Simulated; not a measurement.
# Charge state −1 of H_i (antibonding, by C) in SiC (F-43m), part 2 of 2

Wanted: the geometry of H_i (antibonding, by C) at charge −1 in SiC (F-43m), and the states that it brings. We take a cell of 54 host atoms with 1 H put in.

Plane-wave PAW DFT, r2SCAN, HSE06 and PBE0; relaxation and single points of a defect supercell at fixed charge in a uniform background.

So far: The starting structure; Relaxing the atoms, r2SCAN.

In doubt: a hybrid run on one k-point (step 3), which bears on gaps, levels and energies.

### 3. Relaxing the atoms, HSE06

Level of this step: plane-wave PAW DFT, HSE06; relaxation of all atoms of a supercell at fixed charge in a uniform background; PAW set soft_1.

A change of functional changes the forces, most of all where a carrier localises, so the structure is relaxed again under HSE06.

The sampling is now one point at (¼, ¼, ¼).

File qm1.hrelax/input.yaml:

```yaml
crystal:
  checkpoint: "../qm1.relax.run"
  host: checkpoint
total_charge: -1
basis:
  ecutwfc: 420
  xc_grid: 2
hamiltonian:
  xc: hse06
  pseudopotentials: { kind: paw, paw: { folder: soft_1 } }
kpoints:
  mp_grid: { grid: [1, 1, 1], shift: [0.25, 0.25, 0.25] }
scf:
  occupations: { method: fixed }
  max_iter: 80
output:
  forces: true
  charged_corrections:
    epsilon: 7.06
    static_epsilon: 10.43
    defect_position: [0.465256, 0.465256, 0.2709]
relax:
  f_tol: 0.03
  max_steps: 40
  escape_saddle: false
checkpoint:
  write: "../qm1.hrelax.run"
  compress: false
  write_wavefunctions: true
  write_every: 100000
```

On the command line:

```console
$ dft run input.yaml --threads 4 --pin off --max-ram 18841MiB --backend cpu --events-out ev --progress --plain --runs-dir out
```

Numbers of over 12 decimals in the logs are rounded to 6 here.

Output:

```text
[...]
Warning: kpoints.mp_grid.shift: disabling space-group detection — at a shift other than 0 and half a step a hybrid functional's run that is held to the crystal's symmetry can end above its lowest state, and by default nothing tells of it, so the full k-mesh [...]
crystal.checkpoint: the structure is that of <dir>, a `relax` run, at its step 19: its result, under r2scan at a charge of -1 e; 55 atoms read, 0 with a starting moment; this deck's functional is hse06; no density is read with it (checkpoint.read); [...]
exact exchange: scf.exx.singularity resolves to wigner_seitz, which cuts the screened interaction at the faces of the exchange supercell's Wigner-Seitz cell, so that each pair interacts once, at the shortest of its separations (the periodic images that this [...]
[...]
davidson cushion auto → on  (no smearing: the cushion is to keep the highest requested band from converging to the state above it; pin scf.eigensolver.cushion to override)
Crystal: 55 atoms, lattice volume = 558.142 Å³
Basis set: ecut = 420 eV, 10969 PW (Γ), exchange–correlation on 128×128×128 points (8 copies of the dense FFT grid, shifted against one another)
Bands: 164, of which v1, the nominal top of the filled ones, is band 109 counted from 1 (108 counted from 0)
Symmetry: 1 space group operations
k-points: 1
[...]
SCF iter   1: F=—  HF=-23991.582456 eV  |F-HF|=—  |Δ(HF+E_count)|=         —  Δρ=1.40e-1  dr2=1.34e2  ethr=1.00e-1  ⟨swp⟩=6.0  Hψ=655  notcnv=0
[...]
SCF iter  12: F=-23950.056433 eV  HF=-23950.056433 eV  |F-HF|=3.79e-9  |Δ(HF+E_count)|=   1.04e-7  Δρ=2.61e-6  dr2=3.03e-8  ethr=1.42e-10  ⟨swp⟩=4.0  Hψ=436  notcnv=0
SCF 1 converged in 12 iterations: F = -23950.056433 eV  dr2 = 3.03e-8
[...]
Exchange kernel: α = 0.2500, screened, ω = 0.2079 Å⁻¹, Wigner–Seitz truncation, v(0) = 810.4318 eV·Å³, q-mesh 1×1×1, nearest image of the exchange supercell L = 9.24 Å, pair-density grid 36×36×36, without the augmentation charges, whose exchange is taken in [...]
Frozen-core exchange: fock
[...]
SCF iter   8: F=-23967.648768 eV  HF=-23967.648770 eV  |F-HF|=1.69e-6  |Δ(HF+E_count)|=   1.54e-5  Δρ=1.32e-5  dr2=4.88e-6  ethr=2.01e-8  ⟨swp⟩=3.0  Hψ=376  notcnv=0
SCF 2 stopped early in 8 iterations: F = -23967.648768 eV  dr2 = 4.88e-6
  Residual-converged pass: ⟨swp⟩=4.0  Hψ=489  notcnv=0  max |occ|·‖R‖ = 5.1e-6 eV (tolerance 6.7e-6 eV)  dr2=4.84e-6  dr2_onsite=1.45e-8  max |Δocc| = 0.0e0
hybrid outer 1: dexx = +7.266e-2 eV, tail = 2.79e-5 eV
SCF iter   1: F=—  HF=-23967.648400 eV  |F-HF|=—  |Δ(HF+E_count)|=         —  Δρ=1.88e-5  dr2=4.17e-6  ethr=6.40e-8  ⟨swp⟩=4.0  Hψ=386  notcnv=0
[...]
SCF iter   3: F=-23967.648399 eV  HF=-23967.648399 eV  |F-HF|=9.71e-9  |Δ(HF+E_count)|=   4.26e-9  Δρ=1.79e-6  dr2=5.45e-8  ethr=3.09e-11  ⟨swp⟩=4.0  Hψ=488  notcnv=0
SCF 3 converged in 3 iterations: F = -23967.648399 eV  dr2 = 5.45e-8
[...]
hybrid outer 2: dexx = +3.085e-7 eV, tail = 1.11e-7 eV, Δε = 5.79e-4 eV (about 4.72e-5 eV left of the loop's levels), ΔF = 2.79e-3 eV/Å (tail 1.10e-3)
relax step   1: F+E_penalty+E_count = -23967.64839971 eV  Δ(F+E_penalty+E_count) = +0.000e0 eV  max|allowed force component| = 1.769e-1 eV/Å  Δτ_max = 0.0000 Å  (23 SCF iters, accepted)
[...]
relax step   2: F+E_penalty+E_count = -23967.65793884 eV  Δ(F+E_penalty+E_count) = -9.539e-3 eV  max|allowed force component| = 1.031e-1 eV/Å  Δτ_max = 0.0103 Å  (9 SCF iters, dr2 threshold 1.96e-6 eV, accepted)
[...]
relax step   3: F+E_penalty+E_count = -23967.66274091 eV  Δ(F+E_penalty+E_count) = -4.802e-3 eV  max|allowed force component| = 1.742e-2 eV/Å  Δτ_max = 0.0045 Å  (11 SCF iters, accepted)
hybrid SCF converged: 2 outer / 11 inner (+0 warm-up), last move |dexx| = 1.35e-8 eV, tail = 1.83e-8 eV
Stability not checked: this state was not tested for a lower state beside it, because the functional holds exact exchange (a hybrid, or Hartree-Fock), whose exchange loop this test does not read (fock_operator; see scf.lower_state_search)
Free energy (F): -23967.662741 eV
[...]
Internal energy: -23967.662741 eV  (E = F + TS)
E sigma→0 (E₀):  -23967.662741 eV
Fermi energy:    8.928071 eV
[...]
--- Forces (eV/Å), atoms counted from 1 ---
  atom   1  Si    -0.00292420    -0.00299495     0.00329911
  atom   2  C      0.00474856     0.00479503     0.00142930
  [... 23 atoms left out ...]
  atom  26  C      0.00255680     0.00266490     0.00301691
  atom  27  Si    -0.00150760    -0.00129266     0.00040463
  atom  28  C     -0.00219559    -0.00178651    -0.00137041
  [... 2 atoms left out ...]
  atom  31  Si    -0.00214871     0.00040614    -0.00171973
  atom  32  C     -0.00247340    -0.00151065    -0.00254681
  atom  33  Si     0.00141842    -0.00789076    -0.00855364
  [... 10 atoms left out ...]
  atom  44  C     -0.00029810    -0.00226700    -0.00264488
  atom  45  Si    -0.00869708     0.00242824    -0.00839280
  [... 3 atoms left out ...]
  atom  49  Si    -0.00851718    -0.00787480     0.00237024
  [... 5 atoms left out ...]
  atom  55  H      0.01199191     0.01164955     0.01210931
  max |Σ_I F_I| component: 5.82e-4 eV/Å
--- Charged-cell corrections in eV (Makov–Payne, q = -1.000 e, ε = 10.430) ---
[...]
E_corr1          = +0.242156  (monopole, q²α_M/2εL)
[...]
--- Band table (eV) ---
[...]
guard bands above this table: 15 of the run's 164 bands. The solve was not asked for them (output.publish_guard_bands: true or output.eigenvalues: true publishes all)
--- Relaxed structure (3 steps of the walk, 3 accepted, 0 SCFs on fresh bases) ---
  F+E_penalty+E_count = -23967.66274091 eV   max|allowed force component| = 1.742e-2 eV/Å
  atoms:
    - { symbol: Si, position: [-0.001495, -0.003362, 0.000934] }
    - { symbol: C, position: [0.082177, 0.080311, 0.084017] }
    [... 23 atoms left out ...]
    - { symbol: C, position: [0.415852, 0.413987, 0.084265] }
    - { symbol: Si, position: [0.331585, 0.329725, 0.334908] }
    - { symbol: C, position: [0.412179, 0.410328, 0.421244] }
    [... 2 atoms left out ...]
    - { symbol: Si, position: [0.331588, 0.664632, 6.233022168899982e-6] }
    - { symbol: C, position: [0.412185, 0.750974, 0.080602] }
    - { symbol: Si, position: [0.341420, 0.660489, 0.330761] }
    [... 10 atoms left out ...]
    - { symbol: C, position: [0.752840, 0.410320, 0.080593] }
    - { symbol: Si, position: [0.662341, 0.339577, 0.330756] }
    [... 3 atoms left out ...]
    - { symbol: Si, position: [0.662346, 0.660484, 0.009846] }
    [... 5 atoms left out ...]
    - { symbol: H, position: [0.581865, 0.579987, 0.250275] }
```

Elapsed: 2.2 min, on 4 threads of Arm Neoverse V2, shared host; peak memory 1.2 GiB.

Step by step:

```
step  energy less that of the first step (eV)  largest force component (eV/Å)
   1                                   0.0000                          0.1769
   2                                  -0.0095                          0.1031
   3                                  -0.0143                          0.0174
```

The atoms that moved most (Å):

```
atom      dx      dy      dz  length
Si51  -0.008  -0.008  -0.008   0.014
 C44   0.007   0.005   0.005   0.010
 C32   0.005   0.006   0.005   0.010
 C28   0.005   0.005   0.007   0.010
 C26   0.004   0.004   0.005   0.008
 C52  -0.004  -0.004  -0.004   0.007
 H55  -0.004  -0.004  -0.003   0.006
  C4   0.004   0.004   0.001   0.006
```

The largest force component ends at 0.0174 eV/Å, within the tolerance of 0.03 eV/Å. The energy fell by 0.01 eV.

Neighbours of H55 at the end:

```
atom  distance (Å)
Si51         1.810
Si45         1.814
Si49         1.814
Si33         1.814
 C28         2.218
 C44         2.218
 C32         2.218
 C46         2.230
 C34         2.230
 C50         2.231
```

### 4. Single point

The relaxed structure is kept and the sampling changed to a 2×2×2 shifted mesh. This run also reports how far each state near the gap is spread.

The sampling is now a 2×2×2 shifted mesh.

File qm1.hyb/input.yaml:

```yaml
crystal:
  checkpoint: "../qm1.hrelax.run"
  host: checkpoint
total_charge: -1
basis:
  ecutwfc: 420
  xc_grid: 2
hamiltonian:
  xc: hse06
  pseudopotentials: { kind: paw, paw: { folder: soft_1 } }
kpoints:
  mp_grid: { grid: [2, 2, 2], shift: [0.5, 0.5, 0.5] }
scf:
  occupations: { method: fixed }
  max_iter: 80
output:
  forces: true
  charged_corrections:
    epsilon: 7.06
    static_epsilon: 10.43
    defect_position: [0.465256, 0.465256, 0.2709]
  eigenvalues: true
  eigenstates: { localisation: true }
  populations: true
checkpoint:
  read: "../qm1.hrelax.run"
  write: "../qm1.hyb.run"
  compress: false
  write_wavefunctions: false
  write_every: 100000
```

Output:

```text
[...]
Warning: at least one further symmetry operation maps every atom of the structure, as the run holds it, onto an atom to within 2.21e-5 (fractional), and is not used: no operation is sought that the atoms, as the run holds them, miss by more than 2.00e-5, [...]
[...]
Crystal: 55 atoms, lattice volume = 558.142 Å³
Basis set: ecut = 420 eV, 10969 PW (Γ), exchange–correlation on 128×128×128 points (8 copies of the dense FFT grid, shifted against one another)
Bands: 164, of which v1, the nominal top of the filled ones, is band 109 counted from 1 (108 counted from 0)
Symmetry: 1 space group operations
[...]
k-points: 4 of 8 (time reversal used)
[...]
Stability of the state it starts from, as read at its close in the unpolarized treatment: not read, because the functional holds exact exchange (a hybrid, or Hartree-Fock), whose exchange loop this test does not read (fock_operator)
[...]
[... 3 atoms left out ...]
  atom  49  Si    -0.05671290    -0.05607038     0.12315658
  [... 5 atoms left out ...]
  atom  55  H      0.03956039     0.03925166     0.03969976
  max |Σ_I F_I| component: 1.04e-4 eV/Å
--- Charged-cell corrections in eV (Makov–Payne, q = -1.000 e, ε = 7.060 of the electrons, 10.430 with the ions) ---
[...]
E_corr1          = +0.357746  (monopole, q²α_M/2εL)
  F Makov-Payne    = n/a  (the rows are of the electrons' constant alone; dft place-levels tells what screens the charge)
[...]
--- Band table (eV) ---
[...]
[... further k-points left out ...]
--- Löwdin populations: 55 sites ---
  site symbol       q [e]
     0     Si      2.9764
     1      C      4.9666
  [... 23 atoms left out ...]
    25      C      4.9666
    26     Si      2.9722
    27      C      4.9706
  [... 2 atoms left out ...]
    30     Si      2.9722
    31      C      4.9706
    32     Si      2.9780
  [... 10 atoms left out ...]
    43      C      4.9706
    44     Si      2.9780
  [... 3 atoms left out ...]
    48     Si      2.9780
  [... 5 atoms left out ...]
    54      H      1.2311
  spilling = 0.010337 (of n_electrons = 218.000000)
[key lines of the parts left out:]
Free energy (F): -23973.463634 eV
Fermi energy:    9.301547 eV
```

Wall time 5 min (4 threads); peak memory 6.1 GiB; 19 min of CPU time.

Under HSE06 at a 2×2×2 shifted mesh the largest force component on this structure is 0.18 eV/Å, so it isn't at rest in these settings.

States next to the filling edge at the first k-point, on the run's own zero (eigenstates.tsv). The participation number counts the atoms that a state is spread over, of 55; bands count from 0.

```
spin  band  energy (eV)  occupation  participation  largest share on  share
both   103        8.166        2.00           31.9               C52   0.09
both   104        8.243        2.00           40.2               C16   0.05
both   105        8.243        2.00           40.2               C40   0.05
both   106        8.800        2.00           37.9               C16   0.06
both   107        8.800        2.00           37.9               C40   0.05
both   108        8.888        2.00            9.7               H55   0.29
both   109       12.302        0.00           50.3               Si1   0.03
both   110       12.302        0.00           50.3              Si11   0.03
both   111       12.550        0.00           45.3              Si25   0.04
both   112       13.066        0.00           51.4              Si27   0.03
both   113       13.066        0.00           51.4              Si15   0.03
```

Under HSE06 at the first k-point of a 2×2×2 shifted mesh, the highest filled state is spread over 10 of 55 atoms, and the lowest empty one, 3.41 eV above it, is spread over 50 of 55 atoms.

Löwdin populations of the atoms near the centre, and their excess over far atoms of the same element, which can also hold differences between inequivalent host sites (the log counts sites from 0):

```
atom  distance from the centre (Å)  electrons  excess
 C28                          1.14      4.971   0.004
 H55                          1.75      1.231       -
Si33                          1.78      2.978   0.001
Si45                          1.80      2.978   0.001
Si27                          1.88      2.972  -0.005
 C26                          2.29      4.967   0.000
 C32                          2.29      4.971   0.004
 C44                          2.30      4.971   0.004
```

### 5. Single point on the relaxed structure, PBE0

PBE0 on the same structure is run to see how far the result rests on the functional.

qm1.hyb2/input.yaml, as its differences from qm1.hyb/input.yaml of step 4:

```diff
@@ -8,3 +8,3 @@
 hamiltonian:
-  xc: hse06
+  xc: pbe0
   pseudopotentials: { kind: paw, paw: { folder: soft_1 } }
@@ -22,7 +22,5 @@
   eigenvalues: true
-  eigenstates: { localisation: true }
-  populations: true
 checkpoint:
   read: "../qm1.hrelax.run"
-  write: "../qm1.hyb.run"
+  write: "../qm1.hyb2.run"
   compress: false
```

Output:

```text
[...]
Warning: checkpoint.read: hamiltonian.xc differs: saved hse06, current pbe0; the SCF iterates under this deck's functional from the saved state
Warning: checkpoint.read: where the exact-exchange loop starts from the saved orbitals it accepts no state on its first cycle, because this run solves another Hamiltonian than the state is shown to have been converged in: a small first step does not show that [...]
[...]
Crystal: 55 atoms, lattice volume = 558.142 Å³
Basis set: ecut = 420 eV, 10969 PW (Γ), exchange–correlation on 128×128×128 points (8 copies of the dense FFT grid, shifted against one another)
Bands: 164, of which v1, the nominal top of the filled ones, is band 109 counted from 1 (108 counted from 0)
Symmetry: 1 space group operations
[...]
k-points: 4 of 8 (time reversal used)
[...]
E sigma→0 (E₀):  -23979.728045 eV
Fermi energy:    8.951020 eV
[...]
--- Forces (eV/Å), atoms counted from 1 ---
  atom   1  Si     0.05267602     0.05260633     0.04168361
  atom   2  C     -0.00898349    -0.00893817    -0.04716873
  [... 23 atoms left out ...]
  atom  26  C     -0.07863840    -0.07852844    -0.07819719
  atom  27  Si     0.06303138     0.06321966     0.07950499
  atom  28  C     -0.10574681    -0.10531048    -0.18906864
  [... 2 atoms left out ...]
  atom  31  Si     0.06239735     0.07951072     0.06283863
  atom  32  C     -0.10606485    -0.18916522    -0.10612701
  atom  33  Si     0.10583690    -0.03976665    -0.04041635
  [... 10 atoms left out ...]
  atom  44  C     -0.18795916    -0.10582685    -0.10621158
  atom  45  Si    -0.04053647     0.10676851    -0.04022548
  [... 3 atoms left out ...]
  atom  49  Si    -0.04037222    -0.03971605     0.10672366
  [... 5 atoms left out ...]
  atom  55  H      0.04040801     0.04010295     0.04055007
  max |Σ_I F_I| component: 3.46e-5 eV/Å
[...]
E_corr1          = +0.357746  (monopole, q²α_M/2εL)
[...]
--- Band table (eV) ---
[...]
[... further k-points left out ...]
[key lines of the parts left out:]
Free energy (F): -23979.728045 eV
```

Run time: 5.4 min. Hardware: 4 threads; peak memory 6.2 GiB; 21 min of CPU time.

Under PBE0 at a 2×2×2 shifted mesh the largest force component on this structure is 0.19 eV/Å, so it isn't at rest in these settings. Filled and empty levels lie 3.28 eV apart.

### 6. Outcome

```json
{
  "charge": "−1",
  "total moment": "none, the run has no spin polarisation",
  "energy gained in the first finished relaxation of this state as set up": "4.20 eV, from the start as set up",
  "largest displacement from the places given at the start (HSE06)": "1.78 Å, counted against the far atoms",
  "neighbours of H55 (HSE06)": "Si 1.81, Si 1.81, Si 1.81, Si 1.81, C 2.22, C 2.22, C 2.22, C 2.23, C 2.23, C 2.23 Å",
  "highest filled state at the first k-point": "spread over 10 of 55 atoms",
  "lowest empty state at the first k-point": "3.41 eV above it, spread over 50 of 55 atoms"
}
```

What this shows: At charge −1 the cell relaxes by 4.20 eV from its start (a figure that depends in part on that start) in its first finished relaxation; after the last one (HSE06) atoms stand up to 1.78 Å from the places given at the start; at the first k-point the highest filled state is spread over 10 of 55 atoms and the lowest empty one lies 3.41 eV above it. The energy fell by 4.202 eV from the randomly displaced start; against the sites as typed, H55 ends farthest off, by 1.75 Å, once the mean shift is taken out. H55 ends 1.75 Å from where it was put, so the defect's name tells the start alone. Under HSE06, first to last step the energy falls by 0.014 eV; the largest move, 0.014 Å, is that of Si51. Under HSE06 at a 2×2×2 shifted mesh the largest force component on this structure is 0.18 eV/Å, so it isn't at rest in these settings. Limits: the structures are those of HSE06; force components of up to 0.19 eV/Å remain in a run at the final settings.

[Logs are printed without paths, hosts, clocks, repeated set-up lines and the standing remarks that a program may print on its own settings, such as how far it seeks lower states.]

[Hosts, paths, dates, database ids (printed as entryN), source tags and the programs' standing remarks are cut or masked in the printed files.]

[A defect's name tells the site on which it was built; relaxed atoms can leave that site.]

[For some hosts the program warned that the k-mesh of the response run may be too coarse for force constants and the static dielectric constant; such warnings are not shown here.]
